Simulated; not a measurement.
# Scatterers in a linear Pt chain, part 2 of 4

Aim: how strongly do single defects scatter electrons in this chain?

DFT LDA, plane waves, PAW; relaxation of a chain's period (the session's first sound run).

So far. Step 2 (Relaxation of atoms and period): The cell's length comes to 2.303 Å with no moment.

## 3. The perfect wire

This step: DFT LDA, plane waves, PAW; channels and complex bands of a perfect chain.

At the relaxed period the Bloch states of the perfect chain are found at each energy: those that move forward count the open channels, and those that decay describe how a disturbance dies away inside the wire itself. An energy step of 0.035 eV is under the 0.039 eV that the program asks for its thermal average at 300 K.

input.yaml

```yaml
crystal:
  lattice:
    - [7.5, 0.0, 0.0]
    - [0.0, 7.5, 0.0]
    - [0.0, 0.0, 2.3029311067]
  atoms:
    - { symbol: Pt, position: [0.5, 0.5, 0.0] }
kpoints:
  mp_grid: { grid: [1, 1, 35] }
scf:
  occupations: { method: fermi_dirac, width: 0.05 }
hamiltonian:
  xc: lda
output:
  transmission:
    e_range: [-2, 2]
    de: 0.035
    kmesh: [1, 1]
    reduced_basis: true
    leads: [[0, 0]]
```

The run is started by

```bash
> dft run input.yaml --threads 4 --pin off --max-ram 8192MiB --backend cpu --events-out ev --progress --plain --runs-dir out
```

Numbers of over 12 decimals in the logs are rounded to 6 here.

Output:

```text
[...]
Crystal: 1 atoms, lattice volume = 129.540 Å³
Basis set: ecut = 420 eV, 2527 PW (Γ)
Bands: 13, of which v1, the nominal top of the filled ones, is band 9 counted from 1 (8 counted from 0)
Symmetry: 16 space group operations
[...]
k-points: 18 of 35
[...]
SCF iter   1: F=—  HF=-12241.638711 eV  |F-HF|=—  |Δ(HF+E_count)|=         —  Δρ=7.65e-3  dr2=3.05e-2  ethr=1.77e-3  ⟨swp⟩=6.1  Hψ=1377  notcnv=0
[...]
SCF iter   6: F=-12241.640582 eV  HF=-12241.640582 eV  |F-HF|=2.64e-10  |Δ(HF+E_count)|=   3.91e-8  Δρ=1.04e-6  dr2=1.67e-9  ethr=5.56e-10  ⟨swp⟩=4.4  Hψ=792  notcnv=0
SCF 1 converged in 6 iterations: F = -12241.640582 eV  dr2 = 1.67e-9
[...]
transmission: 3 of 18 steps passed
transmission: 6 of 18 steps passed
[...]
transmission: 18 of 18 steps passed
SCF converged after 6 iterations
Free energy (F): -12241.640582 eV
[...]
Internal energy: -12241.633937 eV  (E = F + TS)
E sigma→0 (E₀):  -12241.637260 eV
Entropy (-TS):   -0.006645 eV (-6.645 meV/atom)
Fermi energy:    -3.028577 eV
[...]
--- Band table (eV; the first three rows and the last of 18) ---
  k-point 0: bands = [... 5 lower, -5.0033, -4.7625, -4.7583, -1.9745, -1.9745, 0.4633, 0.4633, 2.8323]
  k-point 1: bands = [... 5 lower, -4.9862, -4.7534, -4.7492, -2.0839, -2.0839, 0.5510, 0.5510, 2.8546]
  k-point 2: bands = [... 5 lower, -4.9350, -4.7262, -4.7221, -2.3733, -2.3733, 0.7781, 0.7781, 2.9216]
  k-point 17: bands = [... 5 lower, -7.5557, -3.4873, -3.4864, -2.6241, 2.2444, 6.8797, 7.5805, 7.5805]
--- Transmission ---
  basis      : 497 plane waves across, 3 finite elements along
  points     : 1, standing for a mesh of 1 x 1
  filling    : by the input's occupations and mesh, since the crystals that have channels conduct as metals do. If one of these is a semiconductor, that mesh has misplaced its level
  energies   : 115 from -2.000000 to 1.990000 eV about the Fermi level, 0.035000 eV apart; the leads are filled to 0.000000 eV, and channels, transmission and decay are at -0.005000 eV
  crystal 0  : Pt1, at the sites [0, 0], period 2.3029 Å: whole cells are its period
    offset         : up to 0.0000 Å between an atom of the period and one for which it stands
    filled         : 18.5 meV under the level at which it is neutral
    channels       : 4.000000e0 a spin
    conductance    : 5.5098e14 S/m² at 300 K; may be off by some 0.0 % by where its bands' edges are placed, 0.0 % from the distance to neutral
```

The job ended after 9.2 s (4 threads of Intel Xeon Platinum 8175M at 2.50GHz (Skylake/Cascade Lake), shared host; peak memory 0.45 GiB).

This step gave:

```
energy at zero smearing                                  : -12241.6373 eV
channels at the energy nearest the Fermi level, one spin : 4
conductance of the lead as this run defines it           : 4.000 G₀
band gap                                                 : 0 eV
```

The open channels of the lead, one spin by energy, zero at the Fermi level:

```
energy (eV)  open channels of the lead, one spin
     -2.000                                    3
     -1.790                                    4
     -1.615                                    6
     -1.405                                    6
     -1.195                                    6
     -0.985                                    6
     -0.810                                    6
     -0.600                                    6
     -0.390                                    4
     -0.215                                    4
     -0.005                                    4
      0.205                                    4
      0.415                                    3
      0.590                                    3
      0.800                                    3
      1.010                                    3
      1.185                                    1
      1.395                                    1
      1.605                                    1
      1.815                                    1
```

The slowest values at each energy, most degenerate partners merged, listed up to 1.5 1/Å. Im kz of the slowest decaying states against energy, zero at the Fermi level:

```
energy (eV)  decay 1 (Å⁻¹)  decay 2 (Å⁻¹)  decay 3 (Å⁻¹)  decay 4 (Å⁻¹)
     -2.000         0.0946          0.410          0.414           1.42
     -1.790          0.192          0.199           1.40           1.44
     -1.615           1.38           1.42              -              -
     -1.405           1.36           1.40              -              -
     -1.195           1.34           1.38              -              -
     -0.985           1.32           1.36              -              -
     -0.810           1.30           1.34           1.48              -
     -0.600           1.28           1.32           1.47              -
     -0.390          0.182          0.183           1.26           1.30
     -0.215          0.340          0.341           1.25           1.28
     -0.005          0.452          0.452           1.22           1.26
      0.205          0.533          0.533           1.20           1.24
      0.415         0.0177          0.596          0.596           1.18
      0.590          0.174          0.640          0.640           1.16
      0.800          0.254          0.685          0.685           1.14
      1.010          0.312          0.723          0.724           1.12
      1.185         0.0817          0.350          0.752          0.752
      1.395          0.127          0.389          0.782          0.782
      1.605          0.154          0.422          0.809          0.809
      1.815          0.172          0.450          0.833          0.833
```

By hand: the program gives 5.5098 × 10^14 S/m² over the cell's cross-section of 56.25 Å² = 5.625 × 10^-19 m², so one cell conducts 3.099 × 10^-4 S. Divided by G0 = 2e²/h = 7.748 × 10^-5 S this is 4.00 G0, a resistance of 3.23 kΩ.

At the computed energy nearest the Fermi level there are 4 channels a spin, and the thermal average gives 4.00 G₀.

## 4. Relaxing the junction

This step: DFT LDA, plane waves, PAW; relaxation of a junction in a chain, ends held.

System of this step: linear Pt chain, one Pt replaced by Pb. The cell holds 13 atoms: 12 Pt and 1 Pb. Its edges and angles: a = 7.500 Å, b = 7.500 Å, c = 30.118 Å, α = 90.0°, β = 90.0°, γ = 90.0°. Regions: held atoms, 7 atoms (7 Pt); free atoms, 6 atoms (5 Pt and 1 Pb). Vacuum lies along a and b. The structure's axis is c.

6 atoms at the defect are free to relax, while 7 stay where the perfect chain has them, so that the ends still repeat as a lead.

input.yaml

```yaml
crystal:
  lattice:
    - [7.5, 0.0, 0.0]
    - [0.0, 7.5, 0.0]
    - [0.0, 0.0, 30.1181043873]
  atoms:
    - { symbol: Pt, position: [0.5, 0.5, 0.0] }
    - { symbol: Pt, position: [0.5, 0.5, 0.076463348] }
    - { symbol: Pt, position: [0.5, 0.5, 0.152926697] }
    - { symbol: Pt, position: [0.5, 0.5, 0.229390045] }
    - { symbol: Pt, position: [0.5, 0.5, 0.305853393] }
    - { symbol: Pt, position: [0.5, 0.5, 0.382316742] }
    - { symbol: Pb, position: [0.5, 0.5, 0.461768326] }
    - { symbol: Pt, position: [0.5, 0.5, 0.54121991] }
    - { symbol: Pt, position: [0.5, 0.5, 0.617683258] }
    - { symbol: Pt, position: [0.5, 0.5, 0.694146607] }
    - { symbol: Pt, position: [0.5, 0.5, 0.770609955] }
    - { symbol: Pt, position: [0.5, 0.5, 0.847073303] }
    - { symbol: Pt, position: [0.5, 0.5, 0.923536652] }
kpoints:
  mp_grid: { grid: [1, 1, 2] }
scf:
  occupations: { method: fermi_dirac, width: 0.05 }
hamiltonian:
  xc: lda
relax:
  constraints: [{ sites: [0, 1, 2, 3, 10, 11, 12] }]
  f_tol: 0.03
  max_steps: 40
```

Output:

```text
Warning: crystal.symmetry: narrowed to the stabiliser of the relax constraints — unitary ops 16 → 8; lowered at sites 3, 9 (the operations that carried what is held of a site onto what its image site leaves free; the constrained walk keeps no symmetry that its constraints do not admit)
[...]
Crystal: 13 atoms, lattice volume = 1694.143 Å³
Basis set: ecut = 420 eV, 33149 PW (Γ)
Bands: 138, of which v1, the nominal top of the filled ones, is band 115 counted from 1 (114 counted from 0)
Symmetry: 8 space group operations
k-points: 2
[...]
SCF iter   1: F=—  HF=-158501.019887 eV  |F-HF|=—  |Δ(HF+E_count)|=         —  Δρ=9.02e-3  dr2=2.58e0  ethr=1.77e-3  ⟨swp⟩=8.0  Hψ=1122  notcnv=0  defer=4
[...]
SCF iter   9: F=-158500.921732 eV  HF=-158500.921746 eV  |F-HF|=1.40e-5  |Δ(HF+E_count)|=   4.11e-6  Δρ=1.68e-5  dr2=1.62e-5  ethr=9.78e-9  ⟨swp⟩=3.0  Hψ=864  notcnv=0
SCF 1 converged in 9 iterations: F = -158500.921732 eV  dr2 = 1.62e-5
[...]
relax step   1: F+E_penalty+E_count = -158500.92173235 eV  Δ(F+E_penalty+E_count) = +0.000e0 eV  max|allowed force component| = 1.238e0 eV/Å  Δτ_max = 0.0000 Å  (9 SCF iters, dr2 threshold 2.25e-5 eV, accepted)
[...]
SCF iter   8: F=-158500.992568 eV  HF=-158500.992606 eV  |F-HF|=3.79e-5  |Δ(HF+E_count)|=   7.41e-6  Δρ=2.85e-5  dr2=4.25e-5  ethr=4.16e-8  ⟨swp⟩=3.0  Hψ=862  notcnv=0
SCF 2 converged in 8 iterations: F = -158500.992568 eV  dr2 = 4.25e-5
[...]
relax step   2: F+E_penalty+E_count = -158500.99256774 eV  Δ(F+E_penalty+E_count) = -7.084e-2 eV  max|allowed force component| = 8.381e-1 eV/Å  Δτ_max = 0.1650 Å  (8 SCF iters, dr2 threshold 9.57e-5 eV, accepted)
SCF iter   1: F=—  HF=-158501.091316 eV  |F-HF|=—  |Δ(HF+E_count)|=         —  Δρ=4.21e-3  dr2=3.29e-1  ethr=1.78e-3  ⟨swp⟩=4.0  Hψ=550  notcnv=0  defer=21
[...]
SCF iter   6: F=-158501.053898 eV  HF=-158501.053931 eV  |F-HF|=3.30e-5  |Δ(HF+E_count)|=   3.38e-6  Δρ=2.84e-5  dr2=3.87e-5  ethr=1.91e-8  ⟨swp⟩=3.0  Hψ=914  notcnv=0
SCF 3 converged in 6 iterations: F = -158501.053898 eV  dr2 = 3.87e-5
relax step   3: F+E_penalty+E_count = -158501.05389765 eV  Δ(F+E_penalty+E_count) = -6.133e-2 eV  max|allowed force component| = 1.956e-2 eV/Å  Δτ_max = 0.0659 Å  (6 SCF iters, dr2 threshold 4.39e-5 eV, accepted)
[...]
SCF iter   6: F=-158501.053931 eV  HF=-158501.053931 eV  |F-HF|=3.16e-8  |Δ(HF+E_count)|=   4.07e-9  Δρ=8.92e-7  dr2=3.53e-8  ethr=4.35e-11  ⟨swp⟩=3.5  Hψ=678  notcnv=0
SCF 4 converged in 6 iterations: F = -158501.053931 eV  dr2 = 3.53e-8
relax step   4: F+E_penalty+E_count = -158501.05393105 eV  Δ(F+E_penalty+E_count) = -3.340e-5 eV  max|allowed force component| = 1.983e-2 eV/Å  Δτ_max = 0.0000 Å  (6 SCF iters, accepted)
SCF converged after 6 iterations
Free energy (F): -158501.053931 eV
[...]
Internal energy: -158500.907540 eV  (E = F + TS)
E sigma→0 (E₀):  -158500.980736 eV
Entropy (-TS):   -0.146391 eV (-11.261 meV/atom)
Fermi energy:    -2.821123 eV
[...]
--- Forces (eV/Å), atoms counted from 1 ---
  atom   1  Pt     0.00000000     0.00000000     0.18939989
  atom   2  Pt    -0.00000000     0.00000000     0.30653560
  atom   3  Pt    -0.00000000     0.00000000     0.19871295
  atom   4  Pt    -0.00000000     0.00000000    -1.20073598
  atom   5  Pt     0.00000000     0.00000000    -0.01158104
  atom   6  Pt    -0.00000000     0.00000000    -0.01982861
  atom   7  Pb     0.00000000     0.00000000     0.00100494
  atom   8  Pt    -0.00000000     0.00000000     0.01735684
  atom   9  Pt    -0.00000000     0.00000000     0.01679792
  atom  10  Pt    -0.00000000     0.00000000     0.00897095
  atom  11  Pt     0.00000000     0.00000000     0.95416631
  atom  12  Pt    -0.00000000     0.00000000    -0.34734324
  atom  13  Pt    -0.00000000     0.00000000    -0.11343452
  max |Σ_I F_I| component: 2.20e-5 eV/Å
--- Relaxed structure (4 steps of the walk, 4 accepted, 0 SCFs on fresh bases) ---
  F+E_penalty+E_count = -158501.05393105 eV   max|allowed force component| = 1.983e-2 eV/Å
  atoms:
    - { symbol: Pt, position: [0.5, 0.5, -1.5384616390663636e-10] }
    - { symbol: Pt, position: [0.5, 0.5, 0.076463] }
    - { symbol: Pt, position: [0.5, 0.5, 0.152927] }
    - { symbol: Pt, position: [0.5, 0.5, 0.229390] }
    - { symbol: Pt, position: [0.5, 0.5, 0.304445] }
    - { symbol: Pt, position: [0.5, 0.5, 0.381474] }
    - { symbol: Pb, position: [0.5, 0.5, 0.462677] }
    - { symbol: Pt, position: [0.5, 0.5, 0.543891] }
    - { symbol: Pt, position: [0.5, 0.5, 0.620974] }
    - { symbol: Pt, position: [0.5, 0.5, 0.696025] }
    - { symbol: Pt, position: [0.5, 0.5, 0.770610] }
    - { symbol: Pt, position: [0.5, 0.5, 0.847073] }
    - { symbol: Pt, position: [0.5, 0.5, 0.923537] }
```

Run time: 34 s. Hardware: 4 threads; peak memory 2.2 GiB.

Step by step:

```
step  energy less that of the first step (eV)  largest force component (eV/Å)
   1                                   0.0000                          1.2375
   2                                  -0.0708                          0.8381
   3                                  -0.1322                          0.0196
   4                                  -0.1322                          0.0198
```

The atoms that moved most (Å):

```
atom     dx     dy      dz  length
 Pt9  0.000  0.000   0.099   0.099
 Pt8  0.000  0.000   0.080   0.080
Pt10  0.000  0.000   0.057   0.057
 Pt5  0.000  0.000  -0.042   0.042
 Pb7  0.000  0.000   0.027   0.027
 Pt6  0.000  0.000  -0.025   0.025
```

Numbers from this step:

```
energy at zero smearing : -158500.9807 eV
```

The largest force component on a free atom ends at 0.020 eV/Å, under the limit of 0.03. Pb ends nearest to Pt at 2.45 Å and Pt at 2.45 Å.

(Part 2 of 4 ends here.)

[Logs are printed without paths, hosts, clocks, repeated set-up lines and the standing remarks that a program may print on its own settings, such as how far it seeks lower states.]

[Hosts, paths, dates, database ids (printed as entryN), source tags and the programs' standing remarks are cut or masked in the printed files.]
